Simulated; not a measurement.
# Simulated STM of 1T-MgF2 on Pd(111)

What would an STM show on 1T-MgF2 on Pd(111) at several biases?

Program: an electronic-structure code. Level of theory: plane-wave DFT, PBE-D3(BJ), built-in PAW, in the first sound run; inputs show where later runs differ. Results are calculated unless marked as measured.

Most raw output is cut from this account.

## 1. The starting structure

The cell holds 25 atoms: 16 Pd, 6 F and 3 Mg. Its edges and angles: a = 5.369 Å, b = 5.369 Å, c = 27.827 Å, α = 90.0°, β = 90.0°, γ = 120.0°. Vacuum lies along c.

## 2. Relaxing the slab

The structure is relaxed first, because levels and dipoles at a surface follow the positions of the outer atoms.

File input.yaml:

```yaml
crystal:
  lattice:
    - [5.3693575035, 0.0, 0.0]
    - [-2.6846787517, 4.65, 0.0]
    - [0.0, 0.0, 27.8265320234]
  atoms:
    - { symbol: Pd, position: [0.0, 0.0, 0.3054638642] }
    - { symbol: Pd, position: [0.0, 0.5, 0.3054638642] }
    - { symbol: Pd, position: [0.5, 0.0, 0.3054638642] }
    - { symbol: Pd, position: [0.5, 0.5, 0.3054638642] }
    - { symbol: Pd, position: [0.33333333, 0.16666667, 0.3861743367] }
    - { symbol: Pd, position: [0.33333333, 0.66666667, 0.3861743367] }
    - { symbol: Pd, position: [0.83333333, 0.16666667, 0.3861743367] }
    - { symbol: Pd, position: [0.83333333, 0.66666667, 0.3861743367] }
[... 13 atom lines left out ...]
    - { symbol: Mg, position: [0.16666667, 0.5, 0.6623931727] }
    - { symbol: F, position: [0.5, 0.83333334, 0.6945361358] }
    - { symbol: F, position: [0.83333333, 0.5, 0.6945361358] }
    - { symbol: F, position: [0.16666667, 0.16666667, 0.6945361358] }
kpoints:
  mp_grid: { grid: [6, 6, 1] }
hamiltonian:
  xc: pbe
  dispersion: d3bj
scf:
  occupations: { method: fermi_dirac, width: 0.1 }
  convergence: { dr2_threshold: 1.0e-08 }
efield:
  axis: 3
  dipole_correction: true
  ramp_position: 0.97
  ramp_width: 0.06
relax:
  f_tol: 0.015
  max_steps: 90
  constraints: [{ sites: [0, 1, 2, 3, 4, 5, 6, 7] }]
output:
  write_potential: true
  write_density: true
  volumetric_format: npy
```

Launch:

```console
> dft run input.yaml --threads 8 --pin off --max-ram 12288MiB --backend cpu --events-out ev --progress --plain --runs-dir out
```

The job ended after 2.7 min (8 threads of Arm Neoverse V2, shared host; peak memory 5.4 GiB).

The steps of the relaxation:

| step | energy less that of the first step (eV) | largest force component (eV/Å) |
| --- | --- | --- |
| 1 | 0.0000 | 0.6970 |
| 2 | -0.3933 | 0.3547 |
| 3 | -0.6047 | 0.1673 |
| 4 | -0.7256 | 0.0975 |
| 5 | -0.7645 | 0.0389 |
| 6 | -0.7648 | 0.0446 |
| 7 | -0.7657 | 0.0031 |

The run keeps the 3 symmetry operations that it works with, so distortions that break them were not tested.

The atoms that moved most (Å):

| atom | dx | dy | dz | length |
| --- | --- | --- | --- | --- |
| F23 | 0.001 | -0.002 | 0.826 | 0.826 |
| F24 | -0.002 | 0.000 | 0.826 | 0.826 |
| F25 | 0.001 | 0.002 | 0.826 | 0.826 |
| Mg20 | 0.000 | 0.000 | 0.774 | 0.774 |
| Mg22 | 0.000 | 0.000 | 0.774 | 0.774 |
| Mg21 | 0.000 | 0.000 | 0.774 | 0.774 |
| F18 | 0.000 | 0.000 | 0.742 | 0.742 |
| F19 | 0.000 | 0.000 | 0.742 | 0.742 |

Numbers from this step:

```yaml
energy_at_zero_smearing: -122206.3369 eV
work_function_upper_face: 4.935 eV
work_function_lower_face: 5.270 eV
dipole_along_the_normal: 0.04623 e·Å
step_between_the_vacuum_levels: -0.3351 eV
```

The relaxation took 7 steps and lowered the energy by 0.77 eV; the largest force on the free atoms ends at 0.0031 eV/Å.

The work function of the upper face is 4.94 eV.

## 3. Band densities for the images

This step: plane-wave DFT, PBE-D3(BJ), built-in PAW; Tersoff-Hamann images.

In the Tersoff-Hamann model the current follows the density of the states between the Fermi level and the bias, at the tip's place. That density is a faint tail, so the mesh is dense, empty bands are added and converged tightly, and narrow windows give the spectrum.

File input.yaml:

```yaml
crystal:
  lattice:
    - [5.3693575035, 0.0, 0.0]
    - [-2.6846787517, 4.65, 0.0]
    - [0.0, 0.0, 27.8265320234]
  atoms:
    - { symbol: Pd, position: [0.0, 0.0, 0.3054638642] }
    - { symbol: Pd, position: [0.0, 0.5, 0.3054638642] }
    - { symbol: Pd, position: [0.5, 0.0, 0.3054638642] }
    - { symbol: Pd, position: [0.5, 0.5, 0.3054638642] }
    - { symbol: Pd, position: [0.3333333333, 0.1666666667, 0.3861743367] }
    - { symbol: Pd, position: [0.3333333333, 0.6666666667, 0.3861743367] }
    - { symbol: Pd, position: [0.8333333333, 0.1666666667, 0.3861743367] }
    - { symbol: Pd, position: [0.8333333333, 0.6666666667, 0.3861743367] }
[... 13 atom lines left out ...]
    - { symbol: Mg, position: [0.166587462, 0.5000078355, 0.6902175662] }
    - { symbol: F, position: [0.499983256, 0.8328873234, 0.7242023381] }
    - { symbol: F, position: [0.8329040674, 0.500016744, 0.7242023381] }
    - { symbol: F, position: [0.1671126766, 0.1670959326, 0.7242023381] }
kpoints:
  mp_grid: { grid: [12, 12, 1] }
hamiltonian:
  xc: pbe
  dispersion: d3bj
scf:
  occupations: { method: fermi_dirac, width: 0.05 }
  convergence: { dr2_threshold: 1.0e-09 }
  n_extra_bands: 46
efield:
  axis: 3
  dipole_correction: true
  ramp_position: 0.97
  ramp_width: 0.06
output:
  band_densities:
    - { e_range: [-0.3, 0] }
    - { e_range: [-1.0, 0] }
    - { e_range: [-2.0, 0] }
    - { e_range: [0, 0.3] }
    - { e_range: [0, 1.0] }
    - { e_range: [0, 2.0] }
    - { e_range: [-2.0, -1.8] }
    - { e_range: [-1.8, -1.6] }
    - { e_range: [-1.6, -1.4] }
    - { e_range: [-1.4, -1.2] }
    - { e_range: [-1.2, -1.0] }
    - { e_range: [-1.0, -0.8] }
    - { e_range: [-0.8, -0.6] }
    - { e_range: [-0.6, -0.4] }
    - { e_range: [-0.4, -0.2] }
    - { e_range: [-0.2, 0.0] }
    - { e_range: [0.0, 0.2] }
    - { e_range: [0.2, 0.4] }
    - { e_range: [0.4, 0.6] }
    - { e_range: [0.6, 0.8] }
    - { e_range: [0.8, 1.0] }
    - { e_range: [1.0, 1.2] }
    - { e_range: [1.2, 1.4] }
    - { e_range: [1.4, 1.6] }
    - { e_range: [1.6, 1.8] }
    - { e_range: [1.8, 2.0] }
  band_residual_tolerance: 0.0001
  dos: { projected: true, e_range: [-5, 4] }
  write_potential: true
  write_density: true
  volumetric_format: npy
basis:
  ecutwfc: "600 eV"
```

Elapsed: 3.3 min, on 8 threads; peak memory 10 GiB.

This step gave:

* energy at zero smearing: -122206.4288 eV
* work function, upper face: 4.956 eV
* work function, lower face: 5.292 eV
* dipole along the normal: 0.04637 e·Å
* decay constant at -0.3 V: 1.167 Å⁻¹
* decay constant at -1 V: 1.204 Å⁻¹
* decay constant at -2 V: 1.229 Å⁻¹
* decay constant at +0.3 V: 1.175 Å⁻¹
* decay constant at +1 V: 1.053 Å⁻¹
* decay constant at +2 V: 0.9372 Å⁻¹
* step between the vacuum levels: -0.3361 eV

Tip height over the top atom over a1 and a2. Constant current at the density 1.582e-08 e/Å^3, sample bias +0.3 V.

Ten even steps from '0' (3.482 Å) to '9' (3.529 Å):
```
45554322234567653211224
33332112356788754211123
22211113468998753210112
21111124679998642100111
21111135689987531000112
22111235788875421011223
43221235677654211123444
54322234555432111245565
64321123343211012457776
64211112221100124678987
53210011110000135799986
42100011100001246899975
32100111100001357899864
21112222210012357887643
11123444321112346665421
12345665421111244443211
23567876431111223321111
35789986421001112110012
46899986421001111000013
57899875310011111000124
67898754211122221100135
57777542112234432111235
55655322223456543211234
```
Columns: a1 from 0 to 0.978; rows upwards: a2 from 0 to 0.978.

Tip height over the top atom over a1 and a2. Constant current at the density 3.913e-07 e/Å^3, sample bias +1 V.

Ten even steps from '0' (3.492 Å) to '9' (3.512 Å):
```
45544322234666654322234
34332112346888764322223
22211113468998864211122
22111124689998643211122
22111134689998642111222
32111235688886432112333
43222245677664321223444
54322234566432112345666
64322233443211113467886
64321122321100124688886
64211112110000146899986
43211111100001246899986
42111222110001357899864
32222333211012467888643
22234444321112456666432
23446666432122344544322
24568886432112233332112
35789986432111222211113
46899986421111221100124
68899875321112221100134
68888764221223332111235
66886643222344443211245
46664432234466644322234
```
Columns: a1 from 0 to 0.978; rows upwards: a2 from 0 to 0.978.

Tip height over the top atom over a1 and a2. Constant current at the density 8.458e-08 e/Å^3, sample bias -1 V.

Ten even steps from '_' (3.483 Å) to '@' (3.524 Å):
```
==++++==--::....::--==++**##**++==::....::--==
------::........--==**##%%%%##**==::::..::::--
::::....____..::==**%%@@@@@@##**==::......::::
....________..--++##@@@@@@@@##++--::........::
::..______..::==**%%@@@@@@%%**==::........::::
::::..____..--++##%%@@@@%%**==--::....::::--::
--::::....::--++**##%%##**==--::::::::--======
++--::::..::--==++****++==--::::::--==++****++
++==--::..::--========--::....::--++**######**
**==::::....::------::........--++**%%@@@@%%##
++==::......::::::......__..::==**%%@@@@@@%%**
==--........::::::....__....--++##@@@@@@@@##++
--::......::::::::........::==**##@@@@@@%%**==
::....::::--------::......--==**##%%%%##**==--
....::--==++++++==--::::::--==++******++==--::
..::--++**####**++--::::::::--==++++==--::....
::--++##%%%%%%##++--::::..::::------::..____..
--++##%%@@@@%%##++--::......::::::..________::
==**%%@@@@@@%%**==--..............________..--
++##@@@@@@%%##++--::........::....________::==
**##%%@@%%##++==::......::::::::....____..--++
++######**++==::::::::----====--::......::--++
++****++==--::..::::--++++**++==--::....::--==
```
Columns: a1 from 0 to 0.978; rows upwards: a2 from 0 to 0.978.

Tip height over the top atom over a1 and a2. Constant current at the density 1.069e-07 e/Å^3, sample bias -2 V.

Ten even steps from '0' (3.481 Å) to '9' (3.529 Å):
```
45543211234566653211234
33321101246788764211123
22100012468998764211112
11000013579998753211111
11000024689998642111111
21100135688886432112222
32111235677764321223443
43211234566543212345665
54211223444321123567776
64211122322111134688886
53211112211001246899986
42111111110001357899975
32111222211012467899864
21122333221112467887643
11234555322123456665422
12356666532122345543211
23578886532112233321111
35789987532111222100012
46899986421111111000013
57899875321111111000024
67888753211122221100135
57776532112234432111235
55654321123456543211234
```
Columns: a1 from 0 to 0.978; rows upwards: a2 from 0 to 0.978.

Density over a1 and a2. Constant height 3.5 Å over the top atom, sample bias +1 V.

Ten even steps from '_' (3.85 × 1e-7 e/Å³) to '@' (4.01 × 1e-7 e/Å³):
```
==++++==--::::::::--==++**##**++==::::::::--==
------::::....::--==**##%%%%##**==::::....::--
::::::........::==**%%@@@@@@##++--::......::::
::....____..::--**##@@@@@@%%##++--..........::
::....____..::==**%%@@@@@@##++--::........::::
::::......::--++##%%%%%%##**==::......::::----
==--::....::--++**######++==::......::--======
++==::::::::--==++++++==--::......::==++****++
**==--::::::::--====--::........::==**######**
**==::......::::::::....____..::==**%%%%@@%%##
++--::..............________..--++##@@@@@@%%**
==--..............________..::==##%%@@@@@@##++
--::........::....________..--++##%%@@@@%%**==
::......::::----::..____..::--++##%%%%##**==--
::::::--========--::......::--++******++==--::
::::--==++****++==--::....::--====++==--::::..
::--++####%%##**++--::......::------::::......
--++##%%@@@@%%**==--........::::::....____..::
==**%%@@@@@@%%**==::..........::....______..--
++##@@@@@@%%##++--::........::::....____..::==
**##%%@@%%##++==::......::::--::::......::--++
++########++==::::::::----====----::....::--++
++++**++==--::::::::--==++**++++--::::::::--==
```
Columns: a1 from 0 to 0.978; rows upwards: a2 from 0 to 0.978.

Table of local density of states 4 A over the top atom by energy, zero at the Fermi level; values in e/(Å³ eV):

| energy (eV) | mean over the cell | over F (atom 23) | over Mg (atom 20) |
| --- | --- | --- | --- |
| -1.90 | 5.9e-9 | 6.2e-9 | 5.8e-9 |
| -1.70 | 1.8e-9 | 2.2e-9 | 1.7e-9 |
| -1.50 | 4.1e-9 | 4.5e-9 | 3.9e-9 |
| -1.30 | 6.9e-9 | 7.4e-9 | 6.6e-9 |
| -1.10 | 1.1e-8 | 1.1e-8 | 1.0e-8 |
| -0.90 | 1.8e-8 | 1.9e-8 | 1.8e-8 |
| -0.70 | 2.1e-8 | 2.2e-8 | 2.1e-8 |
| -0.50 | 2.5e-8 | 2.6e-8 | 2.5e-8 |
| -0.30 | 3.4e-8 | 3.4e-8 | 3.3e-8 |
| -0.10 | 2.8e-8 | 2.9e-8 | 2.8e-8 |
| 0.10 | 2.4e-8 | 2.5e-8 | 2.4e-8 |
| 0.30 | 4.6e-8 | 4.7e-8 | 4.5e-8 |
| 0.50 | 1.9e-7 | 1.9e-7 | 1.9e-7 |
| 0.70 | 9.7e-9 | 1.1e-8 | 9.3e-9 |
| 0.90 | 4.1e-7 | 4.2e-7 | 4.1e-7 |
| 1.10 | 1.2e-7 | 1.2e-7 | 1.2e-7 |
| 1.30 | 4.3e-7 | 4.4e-7 | 4.3e-7 |
| 1.50 | 1.0e-6 | 1.1e-6 | 1.0e-6 |
| 1.70 | 6.0e-7 | 6.1e-7 | 6.0e-7 |
| 1.90 | 2.9e-6 | 2.9e-6 | 2.9e-6 |

States from 0 to 1 eV. Planar mean of the window's density against height over the top atom:

| height over the top atom (Å) | planar mean of the window's density (e/Å³) |
| --- | --- |
| 1.50 | 1.9e-5 |
| 1.75 | 1.2e-5 |
| 2.00 | 7.8e-6 |
| 2.25 | 4.9e-6 |
| 2.50 | 3.0e-6 |
| 2.75 | 1.8e-6 |
| 3.00 | 1.1e-6 |
| 3.25 | 6.6e-7 |
| 3.50 | 3.9e-7 |
| 3.75 | 2.3e-7 |
| 4.00 | 1.4e-7 |
| 4.25 | 8.1e-8 |
| 4.50 | 4.8e-8 |
| 4.75 | 2.8e-8 |
| 5.00 | 1.6e-8 |
| 5.25 | 9.5e-9 |
| 5.50 | 5.4e-9 |
| 5.75 | 3.0e-9 |
| 6.00 | 1.6e-9 |
| 6.25 | 7.9e-10 |
| 6.50 | 3.4e-10 |

Projected DOS per atom over height of the atomic layer and energy from the Fermi level. Layers: Pd4 Pd4 Pd4 Pd4 F3 Mg3 F3 from below.

Ten even steps from '0' (0.00 states/eV) to '9' (2.50 states/eV), each cell a mean:
```
0000000
0000000
0000000
0000000
0000000
0000000
0000000
0000000
1001000
5775000
9889000
9669000
7557000
8569000
7457000
9888000
8778000
5775000
5565000
6566000
5875000
4983305
```
Columns: height of the atomic layer (Å) from 8.5 to 20.2 (not evenly spaced); rows upwards: energy from the Fermi level (eV) from -4.97 to 3.92.

Band density in the ca plane at fractional y = 0.500, with atoms of Pd and F and Mg within 0.2 Å of it.

Ten steps, logarithmic in the rise over the least value, from '0' (0.00 Å⁻³) to '9' (0.39 Å⁻³), each cell a mean:
```
21101122115899863100000000000000000000000000
44212344313677642100000000000000000000000000
66413665421344321000000000000000000000000000
76424676421222221000000000000000000000000000
55313555422466532100000000000000000000000000
32101233214788753100100000000000000000000000
11000111125999974101311000000000000000000000
21101122125899863100210000000000000000000000
44212344313677642100000000000000000000000000
66413665421344321000000000000000000000000000
76414676421222221000000000000000000000000000
55313555422466532100000000000000000000000000
32101233214788753100000000000000000000000000
11000111025999964200000000000000000000000000
```
Columns run along c (16.0 Å, from fractional 0.39 to 0.96 of the cell), rows up along a (5.4 Å). Atoms in or near the plane, at fractional coordinates: Pd at (0.55, 0.00), Pd at (0.55, 0.50), F at (0.66, 0.50), Mg at (0.69, 0.17), F at (0.72, 0.83).

Band density in the ca plane at fractional y = 0.500, with atoms of Pd and F and Mg within 0.2 Å of it.

Values in Å⁻³, 8 rows by 16 columns, each cell a mean:
```
0.0 0.0 0.0 0.1 0.8 0.4 0.0 0.0 0.0 0.0 0.0 0.0 0.0 0.0 0.0 0.0
0.2 0.1 0.2 0.0 0.1 0.1 0.0 0.0 0.0 0.0 0.0 0.0 0.0 0.0 0.0 0.0
0.1 0.0 0.1 0.0 0.2 0.1 0.0 0.0 0.0 0.0 0.0 0.0 0.0 0.0 0.0 0.0
0.0 0.0 0.0 0.1 1.1 0.6 0.0 0.0 0.0 0.0 0.0 0.0 0.0 0.0 0.0 0.0
0.0 0.0 0.0 0.1 0.8 0.4 0.0 0.0 0.0 0.0 0.0 0.0 0.0 0.0 0.0 0.0
0.2 0.1 0.2 0.0 0.1 0.1 0.0 0.0 0.0 0.0 0.0 0.0 0.0 0.0 0.0 0.0
0.1 0.0 0.1 0.0 0.2 0.1 0.0 0.0 0.0 0.0 0.0 0.0 0.0 0.0 0.0 0.0
0.0 0.0 0.0 0.1 1.1 0.6 0.0 0.0 0.0 0.0 0.0 0.0 0.0 0.0 0.0 0.0
```
Columns run along c (16.0 Å, from fractional 0.39 to 0.96 of the cell), rows up along a (5.4 Å). Atoms in or near the plane, at fractional coordinates: Pd at (0.55, 0.00), Pd at (0.55, 0.50), F at (0.66, 0.50), Mg at (0.69, 0.17), F at (0.72, 0.83).

Band density in the ca plane at fractional y = 0.500, with atoms of Pd and F and Mg within 0.2 Å of it.

Ten steps, logarithmic in the rise over the least value, from '0' (0.0 Å⁻³) to '9' (2.6 Å⁻³), each cell a mean:
```
97411221111221137999752100000000000000000000
75323443223443225777532000000000000000000000
32235654224555322344321000000000000000000000
22235654234565322233321000000000000000000000
54224443224554224565431000000000000000000000
86312332112332236888742001100000000000000000
97411111001211147999852002310000000000000000
97411221111221137999742002210000000000000000
75323443223443225777631000000000000000000000
33235654224555322344321000000000000000000000
22235654234565322233321000000000000000000000
54224543224554224565431000000000000000000000
86312232112332236888742100000000000000000000
97411111001111147999852100000000000000000000
```
Columns run along c (16.0 Å, from fractional 0.32 to 0.89 of the cell), rows up along a (5.4 Å). Atoms in or near the plane, at fractional coordinates: Pd at (0.55, 0.00), Pd at (0.55, 0.50), F at (0.66, 0.50), Mg at (0.69, 0.17), F at (0.72, 0.83).

By hand: a state at energy E under a flat barrier decays with κ = 0.512 √(barrier in eV) Å⁻¹. For the window at +0.3 V the mean barrier is 4.96 − (+0.15) = 4.81 eV, so κ = 1.12 Å⁻¹ for states at the zone centre; the fit gives 1.17 Å⁻¹. It is larger, as for states with momentum along the surface, which decay faster.

Over the biases and setpoints the corrugation runs from 0.015 to 0.048 Å.

(Continued in part 2 of 2.)

[Logs are printed without paths, hosts, clocks, repeated set-up lines and the standing remarks that a program may print on its own settings, such as how far it seeks lower states.]

[Hosts, paths, dates, database ids (printed as entryN), source tags and the programs' standing remarks are cut or masked in the printed files.]
